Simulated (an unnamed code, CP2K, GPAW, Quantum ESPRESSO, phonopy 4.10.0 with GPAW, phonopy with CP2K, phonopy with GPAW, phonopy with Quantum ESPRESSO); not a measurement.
# Rb3HS (Pm-3m): modes at Γ in several programs, part 2 of 3

Is this structure of Rb3HS (Pm-3m) stable at the zone centre, and do the programs agree?

unnamed code; DFT LDA, scalar-relativistic, plane waves, PAW (first level; the others are named where they enter).

So far. Step 4 (Relaxing the cell and atoms): Little changed from the start: no atom moved by 0.005 Å and no cell edge by 0.1 %. Step 5 (Tight relaxation): The pressure is down to 1.1e-4 GPa, small enough for phonons. The relaxed cell has a = 6.123 Å (conventional setting).

The structure was built from a prototype and need not be the compound's stable phase.

## Step 6: Linear response in the unnamed code

Linear response needs no supercell and no finite shift, so it serves as the reference. The response to a field is asked too, for the Born charges and infrared strengths.

File input.yaml:

```yaml
crystal:
  lattice:
    - [6.1225112116, 0.0, 0.0]
    - [0.0, 6.1225112116, 0.0]
    - [0.0, 0.0, 6.1225112116]
  atoms:
    - { symbol: H, position: [0.0, 0.0, 0.0] }
    - { symbol: S, position: [0.5, 0.5, 0.5] }
    - { symbol: Rb, position: [0.5, 0.5, 0.0] }
    - { symbol: Rb, position: [0.5, 0.0, 0.5] }
    - { symbol: Rb, position: [0.0, 0.5, 0.5] }
kpoints:
  mp_grid: { grid: [4, 4, 4] }
hamiltonian:
  xc: lda
scf:
  occupations: { method: fixed }
output:
  eigenvalues: true
phonons:
  method: dfpt
  dielectric: true
  rigid_motions: translations
```

Started as:

```console
> dft run input.yaml --threads 2 --pin off --max-ram 5120MiB --backend cpu --events-out ev --progress --plain --runs-dir out
```

Numbers of over 12 decimals in the logs are rounded to 6 here.

What it wrote:

```text
[...]
Crystal: 5 atoms, lattice volume = 229.503 Å³
Basis set: ecut = 420 eV, 4457 PW (Γ), exchange–correlation on 90×90×90 points (8 copies of the dense FFT grid, shifted against one another)
Bands: 22, of which v1, the nominal top of the filled ones, is band 17 counted from 1 (16 counted from 0)
Symmetry: 48 space group operations
k-points: 30 of 64 (irreducible under 2 space group operations, time reversal used)
[...]
SCF iter   1: F=—  HF=-10399.590872 eV  |F-HF|=—  |Δ(HF+E_count)|=         —  Δρ=5.28e-3  dr2=9.45e-2  ethr=1.77e-3  ⟨swp⟩=5.2  Hψ=2775  notcnv=0  defer=77
[...]
SCF iter   9: F=-10399.565266 eV  HF=-10399.565266 eV  |F-HF|=4.91e-11  |Δ(HF+E_count)|=   1.24e-9  Δρ=9.43e-8  dr2=2.60e-11  ethr=1.00e-12  ⟨swp⟩=14.2  Hψ=5024  notcnv=0
SCF 1 converged in 9 iterations: F = -10399.565266 eV  dr2 = 2.60e-11
[...]
DFPT response loops at Γ: preconditioner auto → Resta (q_TF=auto, 1.985 Å⁻¹)  ε∞=5.7 (no band partly filled); β = 1.00, the filter's whole step (`scf.mixing.beta` (0.50) is not read by the response loops at its default; to damp them type it under 1.00, their step now; it binds the ground state too); Broyden in place of MSR1
── the response to a field inside a basis, on 6×6×6 k-points: an SCF that follows is theirs, and a resumed run solves both again ──
Bands: 18, of which v1, the nominal top of the filled ones, is band 17 counted from 1 (16 counted from 0)
k-points: 10 of 216
[...]
Eigensolver: Dense (10 Hₖ)
SCF iter   1: F=—  HF=-10399.563888 eV  |F-HF|=—  |Δ(HF+E_count)|=         —  Δρ=7.25e-5  dr2=8.05e-6  ethr=1.00e-1
[...]
SCF iter   4: F=-10399.563888 eV  HF=-10399.563888 eV  |F-HF|=1.72e-9  |Δ(HF+E_count)|=   4.46e-8  Δρ=1.19e-6  dr2=4.00e-9  ethr=5.84e-10
SCF 1 converged in 4 iterations: F = -10399.563888 eV  dr2 = 4.00e-9
[...]
SCF converged after 9 iterations
Free energy (F): -10399.565266 eV
[...]
Internal energy: -10399.565266 eV  (E = F + TS)
E sigma→0 (E₀):  -10399.565266 eV
Fermi energy:    1.247813 eV
[...]
--- Band table (eV; the first three rows and the last of 30) ---
  k-point 0: bands = [... 13 lower, 0.5788, 1.2478, 1.2478, 1.2478, 3.8163, 4.6102, 4.6102, 5.2336, ... 1 higher]
  k-point 1: bands = [... 13 lower, 0.5266, 0.9682, 1.1988, 1.1988, 3.5156, 4.5987, 4.9656, 5.2494, ... 1 higher]
  k-point 2: bands = [... 13 lower, 0.1934, 1.0719, 1.1524, 1.1524, 3.0812, 4.8627, 5.2372, 5.2372, ... 1 higher]
  k-point 29: bands = [... 13 lower, 0.0857, 0.0857, 0.0857, 1.0936, 4.8448, 4.8448, 4.8448, 5.4439, ... 1 higher]
--- Phonons (Γ-DFPT): 4 representative perturbations + reference, on 30 of 64 k-points (Σ response iterations 12) ---
  k mesh reduced under 2 symmetry operations, with k and −k counted as one. Each operation leaves every solved perturbation unchanged. A smaller set is not considered because the run solves the response to a homogeneous field
  ASR residual: 9.153e-5 → 0.000e0 eV/Å²; symmetrization residual: 3.051e-7 eV/Å²
  ASR residual per site (eV/Å²): 1.69e-5 1.26e-5 9.15e-5 9.15e-5 9.15e-5
  Γ frequencies (cm⁻¹): -242.14 -242.14 -242.14 -27.46 -27.46 -27.46 0.00 0.00 0.00 84.39 84.39 84.39 200.28 200.28 200.28
  ε∞ (high-frequency dielectric tensor):
        3.134827    -0.000000     0.000000
       -0.000000     3.134827     0.000000
        0.000000     0.000000     3.134827
  softest optical mode at Γ: -242.14 cm⁻¹; the repairs (sum rule, projections) moved no ω² at Γ by more than (2.41 cm⁻¹)²
  Born effective charges Z* (e; rows j = field, columns β = displacement):
    site 0:
        -1.23314   -0.00000    0.00000
         0.00000   -1.23314    0.00000
         0.00000    0.00000   -1.23314
    site 1:
        -2.14794    0.00000    0.00000
         0.00000   -2.14794    0.00000
         0.00000    0.00000   -2.14794
    site 2:
         1.00294   -0.00000    0.00000
         0.00000    1.00294    0.00000
         0.00000    0.00000    1.37519
    site 3:
         1.00294    0.00000    0.00000
         0.00000    1.37519    0.00000
        -0.00000    0.00000    1.00294
    site 4:
         1.37519   -0.00000    0.00000
        -0.00000    1.00294    0.00000
         0.00000    0.00000    1.00294
  Z* charge neutrality: 1.788e-3 e pre-enforcement
  solved inside a basis spanned on kpoints, on 6×6×6 k-points, its susceptibility summed on 8×8×8: ε∞ is read to err by 7.9e-3, Z* by 1.2e-2 e (field_mesh: kpoints solves on kpoints); Z* is corrected for what the basis lacks
  optical modes at Γ without the LO–TO term, one row a degenerate level:
      ω (cm⁻¹)  modes    IR ((D/Å)²/amu)
       -242.14      3           108.3141
        -27.46      3             0.0000
         84.39      3             2.0387
        200.28      3             7.1786
  optical modes at Γ + LO–TO along q̂ = [1.0000, 0.0000, 0.0000]:
      ω (cm⁻¹)  modes    IR ((D/Å)²/amu)
       -242.14      2            72.2094
        -27.46      3             0.0000
         57.86      1             1.9318
         84.39      2             1.3591
        153.24      1             6.8773
        200.28      2             4.7857
        279.13      1            30.3681
  optical modes at Γ + LO–TO along q̂ = [0.0000, 1.0000, 0.0000]:
      ω (cm⁻¹)  modes    IR ((D/Å)²/amu)
       -242.14      2            72.2094
        -27.46      3             0.0000
         57.86      1             1.9318
         84.39      2             1.3591
        153.24      1             6.8773
        200.28      2             4.7857
        279.13      1            30.3681
  optical modes at Γ + LO–TO along q̂ = [0.0000, 0.0000, 1.0000]:
      ω (cm⁻¹)  modes    IR ((D/Å)²/amu)
       -242.14      2            72.2094
        -27.46      3             0.0000
         57.86      1             1.9318
         84.39      2             1.3591
        153.24      1             6.8773
        200.28      2             4.7857
        279.13      1            30.3681
```

Elapsed: 79 s, on 2 threads of Arm Neoverse V1, shared host; peak memory 0.94 GiB; 2.6 min of CPU time.

Worked out from the results:

* sum-rule residual before enforcement: 9.15e-5 eV/Å²
* miss of the charge sum rule: 0.001788 e
* estimated error of the dielectric tensor: 0.007881
* estimated error of the Born charges: 0.01183 e
* highest optical zone-centre mode (no LO-TO term): 200.3 cm⁻¹
* lowest optical zone-centre mode: -242.1 cm⁻¹
* mean high-frequency dielectric constant: 3.135
* largest Born charge in size (third of the trace): 2.148 e
* highest mode moved by the LO-TO term: 279.1 cm⁻¹

No LO-TO term; unit eigenvectors of the mass-weighted matrix. Modes at Γ, with each element's share of the kinetic energy (negative means imaginary):

| mode | frequency (cm⁻¹) | symmetry | H % | S % | Rb % |
| --- | --- | --- | --- | --- | --- |
| 1 | -242.1 | T1u | 92 | 2 | 6 |
| 2 | -242.1 | T1u | 92 | 2 | 6 |
| 3 | -242.1 | T1u | 92 | 2 | 6 |
| 4 | -27.5 | T2u | 0 | 0 | 100 |
| 5 | -27.5 | T2u | 0 | 0 | 100 |
| 6 | -27.5 | T2u | 0 | 0 | 100 |
| 7 | 0.0 | T1u | 0 | 11 | 89 |
| 8 | 0.0 | T1u | 0 | 11 | 89 |
| 9 | 0.0 | T1u | 0 | 11 | 89 |
| 10 | 84.4 | T1u | 7 | 16 | 77 |
| 11 | 84.4 | T1u | 7 | 16 | 77 |
| 12 | 84.4 | T1u | 7 | 16 | 77 |
| 13 | 200.3 | T1u | 0 | 71 | 29 |
| 14 | 200.3 | T1u | 0 | 71 | 29 |
| 15 | 200.3 | T1u | 0 | 71 | 29 |

Displacements in mode 1 (-242.1 cm⁻¹), the largest set to 1:
```
H1   0.00  0.03  1.00
S2   0.00  0.00  0.03
Rb3  0.00  0.00  0.01
Rb4  0.00  0.00 -0.02
Rb5  0.00  0.00 -0.02
```

Displacements in mode 4 (-27.5 cm⁻¹), the largest set to 1:
```
H1   0.00  0.00  0.00
S2   0.00  0.00  0.00
Rb3  0.10 -0.03  0.00
Rb4 -0.10  0.00  1.00
Rb5  0.00  0.03 -1.00
```

Transverse modes; imaginary modes left out. Infrared lines, with heights relative to the strongest:

| position (cm⁻¹) | label | IR intensity ((D/Å)²/amu), degenerate modes summed, relative |
| --- | --- | --- |
| 84 | T1u | 28 |
| 200 | T1u | 100 |

The lowest optical mode at Γ is imaginary, 242i cm⁻¹.

## Step 7: Displaced cells, GPAW LDA

At the zone centre all cells move alike, so single atoms of the unit cell are moved, by 0.01 Å along the few directions that symmetry leaves unlike. Plane waves don't move with the atoms and converge with the cutoff; the PAW setups add fixed atomic parts.

This step: DFT LDA, scalar-relativistic, plane waves, GPAW PAW setups (GPAW 26.7.0).

File forces.py:

```python
import os
import numpy as np
from ase.io import read, write
from gpaw import GPAW, PW, FermiDirac
from glob import glob
from ase.parallel import parprint, world

def calculator(label):
    return GPAW(mode=PW(600), xc='LDA', kpts={'size': (4, 4, 4), 'gamma': True}, occupations=FermiDirac(0.01),
                convergence={'forces': 1e-4, 'density': 1e-7}, maxiter=200, txt=label + '.txt')

forces = []
for name in sorted(glob('POSCAR-*')):
    atoms = read(name, format='vasp')
    atoms.calc = calculator(name.replace('POSCAR', 'disp'))
    forces.append(atoms.get_forces())
    parprint(name, 'energy', round(atoms.get_potential_energy(), 6), 'eV  largest force', round(float(abs(forces[-1]).max()), 5), 'eV/A', flush=True)
if world.rank == 0:
    np.save('forces.npy', np.array(forces))
```

File POSCAR:

```
H  S  Rb
 1.0000000000000000
     6.1225112116484572   -0.0000000000000000   -0.0000000000000000
    -0.0000000000000000    6.1225112116484572    0.0000000000000000
    -0.0000000000000000    0.0000000000000000    6.1225112116484572
 H   S   Rb 
   1   1   3
Direct
 -0.0000000000000000 -0.0000000000000000  0.0000000000000000
  0.4999999999999999  0.4999999999999999  0.4999999999999999
  0.4999999999999999  0.4999999999999999 -0.0000000000000000
  0.4999999999999999  0.0000000000000000  0.4999999999999999
  0.0000000000000000  0.4999999999999999  0.4999999999999999
```

File displace.py:

```python
import phonopy
from phonopy.interface.calculator import read_crystal_structure, write_supercells_with_displacements

cell, info = read_crystal_structure('POSCAR', interface_mode='vasp')
ph = phonopy.Phonopy(cell, supercell_matrix=[1, 1, 1], primitive_matrix='P')
ph.generate_displacements(distance=0.01)
write_supercells_with_displacements('vasp', ph.supercell, ph.supercells_with_displacements)
ph.save('phonopy_disp.yaml')
print(len(ph.supercells_with_displacements), 'displaced supercells of', len(ph.supercell), 'atoms')
```

Started as:

```console
> python displace.py
> mpirun -n 2 gpaw python forces.py
```

What it wrote:

```text
POSCAR-001 energy -13.442911 eV  largest force 0.00313 eV/A
POSCAR-002 energy -13.442732 eV  largest force 0.03382 eV/A
POSCAR-003 energy -13.442794 eV  largest force 0.03113 eV/A
```

The largest force components lie between 0.0031 and 0.034 eV/Å; forces this small want a tight SCF.

## Step 8: Force constants by phonopy, GPAW LDA

Forces over shifts give the constants, symmetry fills in the rest, and the drift of the forces is removed so that the acoustic modes vanish at Γ.

File phonons.py:

```python
import numpy as np
import phonopy

ph = phonopy.load('phonopy_disp.yaml', produce_fc=False, is_nac=False)
f = np.load('forces.npy')
ph.forces = f - f.mean(axis=1, keepdims=True)
ph.produce_force_constants()
ph.symmetrize_force_constants()
ph.run_qpoints([[0, 0, 0]])
print('THz', np.round(ph.qpoints.frequencies[0], 3))
ph.set_irreps([0, 0, 0], degeneracy_tolerance=0.05)
ph.show_irreps()
```

Started as:

```console
> python phonons.py
```

What it wrote:

```text
THz [-7.261 -7.261 -7.261 -0.835 -0.835 -0.835 -0.     0.     0.     2.521
  2.521  2.521  6.048  6.048  6.048]

-------------------------------
  Irreducible representations
-------------------------------
q-point: [0. 0. 0.]
Point group: m-3m
Point group at q-point: m-3m

Original rotation matrices:

     1         2         3         4         5         6
 --------  --------  --------  --------  --------  --------
  1  0  0  -1  0  0   0 -1  0   0  1  0  -1  0  0   1  0  0
  0  1  0   0 -1  0   1  0  0  -1  0  0   0 -1  0   0  1  0
  0  0  1   0  0 -1   0  0  1   0  0 -1   0  0  1   0  0 -1

     7         8         9        10        11        12
 --------  --------  --------  --------  --------  --------
  0  1  0   0 -1  0   1  0  0  -1  0  0   0 -1  0   0  1  0
 -1  0  0   1  0  0   0 -1  0   0  1  0  -1  0  0   1  0  0
  0  0  1   0  0 -1   0  0 -1   0  0  1   0  0 -1   0  0  1

    13        14        15        16        17        18
 --------  --------  --------  --------  --------  --------
 -1  0  0   1  0  0   0  1  0   0 -1  0   0  0  1   0  0 -1
  0  1  0   0 -1  0   1  0  0  -1  0  0   1  0  0  -1  0  0
  0  0 -1   0  0  1   0  0 -1   0  0  1   0  1  0   0 -1  0

    19        20        21        22        23        24
 --------  --------  --------  --------  --------  --------
  0  0  1   0  0 -1   0  0  1   0  0 -1   0  0  1   0  0 -1
  0 -1  0   0  1  0  -1  0  0   1  0  0   0  1  0   0 -1  0
  1  0  0  -1  0  0   0 -1  0   0  1  0  -1  0  0   1  0  0

    25        26        27        28        29        30
 --------  --------  --------  --------  --------  --------
  0  0 -1   0  0  1   0  0 -1   0  0  1   0  0 -1   0  0  1
  1  0  0  -1  0  0   0 -1  0   0  1  0  -1  0  0   1  0  0
  0 -1  0   0  1  0  -1  0  0   1  0  0   0  1  0   0 -1  0

    31        32        33        34        35        36
 --------  --------  --------  --------  --------  --------
  0  0 -1   0  0  1   0  1  0   0 -1  0   1  0  0  -1  0  0
[...]
37        38        39        40        41        42
 --------  --------  --------  --------  --------  --------
[...]
43        44        45        46        47        48
 --------  --------  --------  --------  --------  --------
[...]
Transformation matrix:

 1.000  0.000  0.000
 0.000  1.000  0.000
 0.000  0.000  1.000

Rotation matrices after transformation matrix:

     E         i        C4        S4       C4^2       sgh
 --------  --------  --------  --------  --------  --------
[...]
C4        S4       C4^2       sgh       C2        sgd
 --------  --------  --------  --------  --------  --------
[...]
C4^2       sgh       C2        sgd       C3        S6
 --------  --------  --------  --------  --------  --------
[...]
C2        sgd       C3        S6        C4        S4
 --------  --------  --------  --------  --------  --------
[...]
C3        S6        C2        sgd       C3        S6
 --------  --------  --------  --------  --------  --------
[...]
C4        S4        C3        S6        C4        S4
 --------  --------  --------  --------  --------  --------
[...]
0  1  0   0 -1  0   0  0  1   0  0 -1   0  0  1   0  0 -1
  1  0  0  -1  0  0   1  0  0  -1  0  0   0 -1  0   0  1  0

    C3        S6        C2        sgd       C3        S6
 --------  --------  --------  --------  --------  --------
  0 -1  0   0  1  0  -1  0  0   1  0  0   0 -1  0   0  1  0
  0  0  1   0  0 -1   0  0  1   0  0 -1   0  0 -1   0  0  1
 -1  0  0   1  0  0   0  1  0   0 -1  0   1  0  0  -1  0  0

    C2        sgd       C3        S6        C4        S4
 --------  --------  --------  --------  --------  --------
 -1  0  0   1  0  0   0  1  0   0 -1  0   1  0  0  -1  0  0
  0  0 -1   0  0  1   0  0 -1   0  0  1   0  0 -1   0  0  1
  0 -1  0   0  1  0  -1  0  0   1  0  0   0  1  0   0 -1  0

Character table:

  1 (  -7.261): T1u
    ( 3,   0.0) ( 3, 180.0) ( 1,   0.0) ( 1, 180.0) ( 1, 180.0) ( 1,   0.0)
    ( 1,   0.0) ( 1, 180.0) ( 1, 180.0) ( 1,   0.0) ( 1, 180.0) ( 1,   0.0)
    ( 1, 180.0) ( 1,   0.0) ( 1, 180.0) ( 1,   0.0) ( 0,   0.0) ( 0,   0.0)
    ( 1, 180.0) ( 1,   0.0) ( 0,   0.0) ( 0,   0.0) ( 1,   0.0) ( 1, 180.0)
    ( 0,   0.0) ( 0,   0.0) ( 1, 180.0) ( 1,   0.0) ( 0,   0.0) ( 0,   0.0)
    ( 1,   0.0) ( 1, 180.0) ( 0,   0.0) ( 0,   0.0) ( 1,   0.0) ( 1, 180.0)
    ( 0,   0.0) ( 0,   0.0) ( 1, 180.0) ( 1,   0.0) ( 0,   0.0) ( 0,   0.0)
    ( 1, 180.0) ( 1,   0.0) ( 0,   0.0) ( 0,   0.0) ( 1,   0.0) ( 1, 180.0)

  4 (  -0.835): T2u
    ( 3,   0.0) ( 3, 180.0) ( 1, 180.0) ( 1,   0.0) ( 1, 180.0) ( 1,   0.0)
    ( 1, 180.0) ( 1,   0.0) ( 1, 180.0) ( 1,   0.0) ( 1,   0.0) ( 1, 180.0)
    ( 1, 180.0) ( 1,   0.0) ( 1,   0.0) ( 1, 180.0) ( 0,   0.0) ( 0,   0.0)
    ( 1,   0.0) ( 1, 180.0) ( 0,   0.0) ( 0,   0.0) ( 1, 180.0) ( 1,   0.0)
    ( 0,   0.0) ( 0,   0.0) ( 1,   0.0) ( 1, 180.0) ( 0,   0.0) ( 0,   0.0)
    ( 1, 180.0) ( 1,   0.0) ( 0,   0.0) ( 0,   0.0) ( 1, 180.0) ( 1,   0.0)
    ( 0,   0.0) ( 0,   0.0) ( 1,   0.0) ( 1, 180.0) ( 0,   0.0) ( 0,   0.0)
    ( 1,   0.0) ( 1, 180.0) ( 0,   0.0) ( 0,   0.0) ( 1, 180.0) ( 1,   0.0)

  7 (  -0.000): T1u
[...]
10 (   2.521): T1u
[...]
13 (   6.048): T1u
    ( 3,   0.0) ( 3, 180.0) ( 1,   0.0) ( 1, 180.0) ( 1, 180.0) ( 1,   0.0)
    ( 1,   0.0) ( 1, 180.0) ( 1, 180.0) ( 1,   0.0) ( 1, 180.0) ( 1,   0.0)
    ( 1, 180.0) ( 1,   0.0) ( 1, 180.0) ( 1,   0.0) ( 0,   0.0) ( 0,   0.0)
    ( 1, 180.0) ( 1,   0.0) ( 0,   0.0) ( 0,   0.0) ( 1,   0.0) ( 1, 180.0)
    ( 0,   0.0) ( 0,   0.0) ( 1, 180.0) ( 1,   0.0) ( 0,   0.0) ( 0,   0.0)
    ( 1,   0.0) ( 1, 180.0) ( 0,   0.0) ( 0,   0.0) ( 1,   0.0) ( 1, 180.0)
    ( 0,   0.0) ( 0,   0.0) ( 1, 180.0) ( 1,   0.0) ( 0,   0.0) ( 0,   0.0)
    ( 1, 180.0) ( 1,   0.0) ( 0,   0.0) ( 0,   0.0) ( 1,   0.0) ( 1, 180.0)
```

Worked out from the results:

| Quantity | Value |
| --- | --- |
| highest optical zone-centre mode (no LO-TO term) | 201.7 cm⁻¹ |
| lowest optical zone-centre mode | -242.2 cm⁻¹ |

No LO-TO term; unit eigenvectors of the mass-weighted matrix. The modes at Γ (shares of kinetic energy by element, %) (negative means imaginary):

| mode | frequency (cm⁻¹) | symmetry | H % | S % | Rb % |
| --- | --- | --- | --- | --- | --- |
| 1 | -242.2 | T1u | 92 | 2 | 6 |
| 2 | -242.2 | T1u | 92 | 2 | 6 |
| 3 | -242.2 | T1u | 92 | 2 | 6 |
| 4 | -27.9 | T2u | 0 | 0 | 100 |
| 5 | -27.9 | T2u | 0 | 0 | 100 |
| 6 | -27.9 | T2u | 0 | 0 | 100 |
| 7 | 0.0 | T1u | 0 | 11 | 89 |
| 8 | 0.0 | T1u | 0 | 11 | 89 |
| 9 | 0.0 | T1u | 0 | 11 | 89 |
| 10 | 84.1 | T1u | 7 | 16 | 77 |
| 11 | 84.1 | T1u | 7 | 16 | 77 |
| 12 | 84.1 | T1u | 7 | 16 | 77 |
| 13 | 201.7 | T1u | 0 | 71 | 29 |
| 14 | 201.7 | T1u | 0 | 71 | 29 |
| 15 | 201.7 | T1u | 0 | 71 | 29 |

The highest optical mode goes from 200.3 cm⁻¹ in the first level to 201.7 cm⁻¹ in the same cell.

## Step 9: Side by side: unnamed-code LDA and GPAW LDA 600

Modes are matched by rank at each shared wavevector, so modes of unlike symmetry can be paired where their order differs.

Numbers from this step:

| Item | Value |
| --- | --- |
| root-mean-square difference | 0.77 cm⁻¹ |
| largest difference | 1.46 cm⁻¹ |

Mode numbers are those of the first run; the acoustic modes at Γ are left out. Frequencies side by side, by row:

| q (reciprocal lattice) | mode | unnamed-code LDA (cm⁻¹) | GPAW LDA 600 (cm⁻¹) |
| --- | --- | --- | --- |
| 0 0 0 | 1 | -242.1 | -242.2 |
| 0 0 0 | 2 | -242.1 | -242.2 |
| 0 0 0 | 3 | -242.1 | -242.2 |
| 0 0 0 | 4 | -27.46 | -27.86 |
| 0 0 0 | 5 | -27.46 | -27.86 |
| 0 0 0 | 6 | -27.46 | -27.86 |
| 0 0 0 | 10 | 84.39 | 84.1 |
| 0 0 0 | 11 | 84.39 | 84.1 |
| 0 0 0 | 12 | 84.39 | 84.1 |
| 0 0 0 | 13 | 200.3 | 201.7 |
| 0 0 0 | 14 | 200.3 | 201.7 |
| 0 0 0 | 15 | 200.3 | 201.7 |

The largest difference on the solved modes is 1.46 cm⁻¹, 0.60 % of the first level's largest frequency in size.

## Step 10: Forces on displaced atoms, Quantum ESPRESSO LDA

Plane waves with PseudoDojo NC potentials: the basis doesn't move with the atoms and converges with the cutoff.

This step: DFT LDA, scalar-relativistic, plane waves, PseudoDojo norm-conserving pseudopotentials (Quantum ESPRESSO 7.5).

File forces.py:

```python
import os
import numpy as np
from ase.io import read, write
from ase.calculators.espresso import Espresso, EspressoProfile
from glob import glob

def calculator(label):
    return Espresso(profile=EspressoProfile(command='mpirun -n 2 pw.x -nk 2', pseudo_dir=os.path.abspath('pseudo')), directory=label,
                    pseudopotentials={'H': 'H.upf', 'S': 'S.upf', 'Rb': 'Rb.upf'}, kpts=(4, 4, 4),
                    input_data=dict(ecutwfc=62.0, ecutrho=248.0, occupations='smearing', smearing='gaussian', degauss=0.002, conv_thr=1e-10,
                                    mixing_beta=0.7, electron_maxstep=200, tprnfor=True, tstress=False))

forces = []
for name in sorted(glob('POSCAR-*')):
    atoms = read(name, format='vasp')
    atoms.calc = calculator(name.replace('POSCAR', 'disp'))
    forces.append(atoms.get_forces())
    print(name, 'energy', round(atoms.get_potential_energy(), 6), 'eV  largest force', round(float(abs(forces[-1]).max()), 5), 'eV/A', flush=True)
np.save('forces.npy', np.array(forces))
```

POSCAR is that of step 7.

displace.py is that of step 7.

Started as:

```console
> python displace.py
> python forces.py
```

What it wrote:

```text
POSCAR-001 energy -2531.616381 eV  largest force 0.00313 eV/A
POSCAR-002 energy -2531.616203 eV  largest force 0.03346 eV/A
POSCAR-003 energy -2531.616265 eV  largest force 0.03075 eV/A
```

The largest force components lie between 0.0031 and 0.033 eV/Å; forces this small want a tight SCF.

[end of part 2 of 3]

[Host names and launcher messages were left out of these logs when they were recorded.]

[Logs are printed without paths, hosts, clocks, repeated set-up lines and the standing remarks that a program may print on its own settings, such as how far it seeks lower states.]

[Hosts, paths, dates, database ids (printed as entryN), source tags and the programs' standing remarks are cut or masked in the printed files.]
